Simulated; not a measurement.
# Os/1 ML Cr on Os(0001), hcp site, 2 substrate layers: parallel and opposed starts, part 2 of 2

A self-consistent run ends on one state, which hangs on the start. Several orders of Os/1 ML Cr on Os(0001), hcp site, 2 substrate layers are therefore started and their energies compared.

Plane-wave spin-polarised DFT; first run at PBE; each input names its own settings.

So far: The structure; A first, coarse relaxation; Relaxation.

### 4. Start 1: ferro +

Level of this step: PBE; plane-wave spin-polarised DFT, collinear, PAW, self-consistent single point; PAW set soft_1.

A self-consistent run from these starting moments shows which magnetic state they lead to.

All moments start parallel, the simplest order.

input.yaml

```yaml
crystal:
  lattice:
    - [2.73409997, 0.0, 0.0]
    - [-1.36704998, 2.36780003, 0.0]
    - [0.0, 0.0, 20.409606]
  atoms:
    - { symbol: Os, position: [0.0, 0.0, 0.34689771] }
    - { symbol: Os, position: [0.66666667, 0.33333333, 0.44944824] }
    - { symbol: Cr, position: [0.0, 0.0, 0.55513773], spin: 2.5 }
    - { symbol: Os, position: [0.66666667, 0.33333333, 0.65023031] }
magnetization:
  spin_polarized: true
kpoints:
  mp_grid: { grid: [14, 14, 1] }
hamiltonian:
  xc: pbe
  pseudopotentials: { kind: paw, paw: { folder: soft_1 } }
scf:
  occupations: { method: fermi_dirac, width: 0.1 }
checkpoint:
  write: ground.run
  compress: false
  write_wavefunctions: false
  write_every: 100000
```

Command:

```
$ dft run input.yaml --threads 4 --pin off --max-ram 8192MiB --backend cpu --events-out ev --progress --plain --runs-dir out
```

Numbers of over 12 decimals in the logs are rounded to 6 here.

What it wrote:

```text
[...]
Crystal: 4 atoms, lattice volume = 132.128 Å³
Basis set: ecut = 420 eV, 2607 PW (Γ)
Bands: 39, of which v1, the nominal top of the filled ones, is band 31 counted from 1 (30 counted from 0)
Symmetry: 6 space group operations
[...]
k-points: 24 of 196 (time reversal used)
[...]
Starting moments: Σ|m| = 2.5 μB on 1 of 4 sites
[...]
SCF iter   1: F=—  HF=-37536.956033 eV  |F-HF|=—  |Δ(HF+E_count)|=         —  Δρ=8.87e-2 (↑8.87e-2 ↓3.08e-2)  dr2=1.83e1  dr2_m=2.89e0  M=0.235 μB ∫|m|=0.584 μB  β_m=0.30  ethr=3.10e-3  ⟨swp⟩=8.2  Hψ=8661  notcnv=0
[...]
SCF iter  14: F=-37533.305213 eV  HF=-37533.305213 eV  |F-HF|=6.69e-10  |Δ(HF+E_count)|=  3.35e-10  Δρ=2.89e-7 (↑2.85e-7 ↓2.89e-7)  dr2=8.44e-10  dr2_m=2.61e-11  M=-0.000 μB ∫|m|=0.000 μB  ethr=3.35e-12  ⟨swp⟩=1.0  Hψ=5700  notcnv=0
SCF 1 converged in 14 iterations: F = -37533.305213 eV  dr2 = 8.44e-10
[...]
SCF converged after 14 iterations
Magnetization: -0.0000 μB (31.0000 up, 31.0000 down)
Absolute magnetization: 0.0000 μB (∫|ρ↑−ρ↓|, with the PAW one-centre terms)
[...]
Per-site moments (μB) at R_I (Å): [(-3.4237965604640254e-6, 1.081386), (3.097927054967663e-6, 1.081386), (-4.4810757366628386e-8, 1.031949), (-5.481418765367407e-7, 1.031949)]
Free energy (F): -37533.305213 eV
[...]
Internal energy: -37533.184422 eV  (E = F + TS)
E sigma→0 (E₀):  -37533.244818 eV
Entropy (-TS):   -0.120791 eV (-30.198 meV/atom)
Fermi energy:    6.989644 eV
[...]
```

Run time: 7.8 s. Hardware: 4 threads of Arm Neoverse V2, shared host; peak memory 0.49 GiB; 30 s of CPU time.

In the SCF lines HF is the Harris–Foulkes energy and dr2 the Hartree energy of the density residual, in eV; the loop may stop once dr2 is under the threshold and the program's other checks hold. Hψ counts applications of the Hamiltonian.

The site moment vanishes on all atoms.

The run ends non-magnetic by the rule used here (no moment over 0.15 μB; the largest is 0.000).

### 5. Order 2, typed as antiferro q=(0,1/2,0) +−

Wavevectors q are in fractions of the reciprocal vectors of the first cell as typed.

Now an order with opposed moments, at the same cutoff and smearing.

This order needs a doubled cell of 8 atoms.

input.yaml, the sections that differ from step 4:

```yaml
crystal:
  lattice:
    - [2.73409997, 0.0, 0.0]
    - [-2.73409996, 4.73560006, 0.0]
    - [0.0, 0.0, 20.409606]
  atoms:
    - { symbol: Os, position: [0.0, 0.0, 0.34689771] }
    - { symbol: Os, position: [0.0, 0.5, 0.34689771] }
    - { symbol: Os, position: [0.66666667, 0.166666665, 0.44944824] }
    - { symbol: Os, position: [0.66666667, 0.666666665, 0.44944824] }
    - { symbol: Cr, position: [0.0, 0.0, 0.55513773], spin: 2.5 }
    - { symbol: Cr, position: [0.0, 0.5, 0.55513773], spin: -2.5 }
    - { symbol: Os, position: [0.66666667, 0.166666665, 0.65023031] }
    - { symbol: Os, position: [0.66666667, 0.666666665, 0.65023031] }
kpoints:
  mp_grid: { grid: [14, 7, 1] }
# magnetization, hamiltonian, scf, checkpoint: as in step 4
```

What it wrote:

```text
[...]
Crystal: 8 atoms, lattice volume = 264.255 Å³
Basis set: ecut = 420 eV, 5163 PW (Γ)
Bands: 78, of which v1, the nominal top of the filled ones, is band 62 counted from 1 (61 counted from 0)
Symmetry: 2 space group operations
[...]
k-points: 32 of 98 (time reversal used)
[...]
Starting moments: Σ|m| = 5 μB on 2 of 8 sites
Starting magnetic order: antiferromagnet; a translation exchanges its spin sublattices: spin-degenerate at every k-point
[...]
SCF iter   1: F=—  HF=-75073.742822 eV  |F-HF|=—  |Δ(HF+E_count)|=         —  Δρ=6.12e-2 (↑6.12e-2 ↓6.12e-2)  dr2=3.68e1  dr2_m=4.25e0  M=0.000 μB ∫|m|=1.547 μB  β_m=0.30  ethr=3.10e-3  ⟨swp⟩=8.2  Hψ=11361  notcnv=0  defer=6
[...]
SCF iter  16: F=-75066.610426 eV  HF=-75066.610426 eV  |F-HF|=3.68e-9  |Δ(HF+E_count)|=  6.26e-10  Δρ=3.24e-7 (↑3.24e-7 ↓3.23e-7)  dr2=3.84e-9  dr2_m=3.26e-11  M=0.000 μB ∫|m|=0.000 μB  ethr=1.54e-12  ⟨swp⟩=1.2  Hψ=7759  notcnv=0
SCF 1 converged in 16 iterations: F = -75066.610426 eV  dr2 = 3.84e-9
[...]
Starting moments: Σ|m| = 34 μB on 8 of 8 sites
SCF iter   1: F=—  HF=-75058.408157 eV  |F-HF|=—  |Δ(HF+E_count)|=         —  Δρ=1.58e-1 (↑1.57e-1 ↓1.58e-1)  dr2=4.16e1  dr2_m=5.32e1  M=5.510 μB ∫|m|=9.765 μB  β_m=0.30  ethr=3.10e-3  ⟨swp⟩=7.4  Hψ=23811  notcnv=0
[...]
SCF iter  26: F=-75066.610426 eV  HF=-75066.610426 eV  |F-HF|=1.89e-10  |Δ(HF+E_count)|=  7.28e-10  Δρ=2.44e-7 (↑2.44e-7 ↓1.04e-7)  dr2=2.33e-10  dr2_m=5.39e-11  M=0.000 μB ∫|m|=0.000 μB  ethr=1.00e-12  ⟨swp⟩=1.0  Hψ=13519  notcnv=0
SCF 2 converged in 26 iterations: F = -75066.610426 eV  dr2 = 2.33e-10
[...]
SCF converged after 16 iterations
Magnetization: 0.0000 μB (62.0000 up, 62.0000 down)
Absolute magnetization: 0.0000 μB (∫|ρ↑−ρ↓|, with the PAW one-centre terms)
[...]
Per-site moments (μB) at R_I (Å): [(-3.925089247143185e-6, 1.081386), (3.925089247143185e-6, 1.081386), (4.609846359839579e-6, 1.081386), (-4.609846359839579e-6, 1.081386), (1.3299529145881668e-6, 1.031949), (-1.3299529145881668e-6, 1.031949), (2.060008524847858e-6, 1.031949), (-2.0600085248478586e-6, 1.031949)]
Free energy (F): -75066.610426 eV
[...]
Internal energy: -75066.368843 eV  (E = F + TS)
E sigma→0 (E₀):  -75066.489635 eV
Entropy (-TS):   -0.241583 eV (-30.198 meV/atom)
Fermi energy:    6.989636 eV
[...]
--- Band table (eV; the first three rows and the last of 64) ---
  k-point 0 ↑: bands = [... 58 lower, 6.3724, 6.6614, 6.6614, 6.7894, 7.2793, 7.7561, 7.8005, 7.8005, ... 12 higher]
  k-point 1 ↑: bands = [... 58 lower, 6.2541, 6.5409, 6.5957, 6.7284, 6.8919, 7.2587, 7.6758, 7.7671, ... 12 higher]
  k-point 2 ↑: bands = [... 58 lower, 6.1821, 6.2676, 6.3181, 6.5148, 6.5374, 6.6247, 7.1718, 7.3399, ... 12 higher]
  k-point 31 ↓: bands = [... 58 lower, 6.2584, 6.2584, 7.1646, 7.1646, 7.6409, 7.6409, 8.2017, 8.2017, ... 12 higher]
```

It took 3 min on 4 threads; peak memory 1.5 GiB; 12 min of CPU time.

The site moment vanishes on all atoms.

The run ends non-magnetic by the rule used here (no moment over 0.15 μB; the largest is 0.000).

### 6. Outcome

```json
{"lowest state found": "non-magnetic", "starts that kept a moment": "0 of 2"}
```

What this shows: None of the 2 starts keeps a moment, so these runs find no magnetism at this level; orders in larger cells may still exist. The runs' energies spread over under 0.001 meV an atom.

To bear in mind: Only free energies at a smearing of 0.1 eV are compared; with states at the Fermi level the differences shift at zero width. Only 1 distinct collinear end states were compared; further patterns, canted and longer-period orders are not in the ranking.

[Logs and program files are shortened in this print: banners, set-up blocks, solver, clock and traceback lines can be left out without a mark of their own.]

[Logs are printed without paths, hosts, clocks, repeated set-up lines and the standing remarks that a program may print on its own settings, such as how far it seeks lower states.]

[Hosts, paths, dates, database ids (printed as entryN), source tags and the programs' standing remarks are cut or masked in the printed files.]

[Where a cell is said to come from a database of computed structures, the database is the Materials Project.]
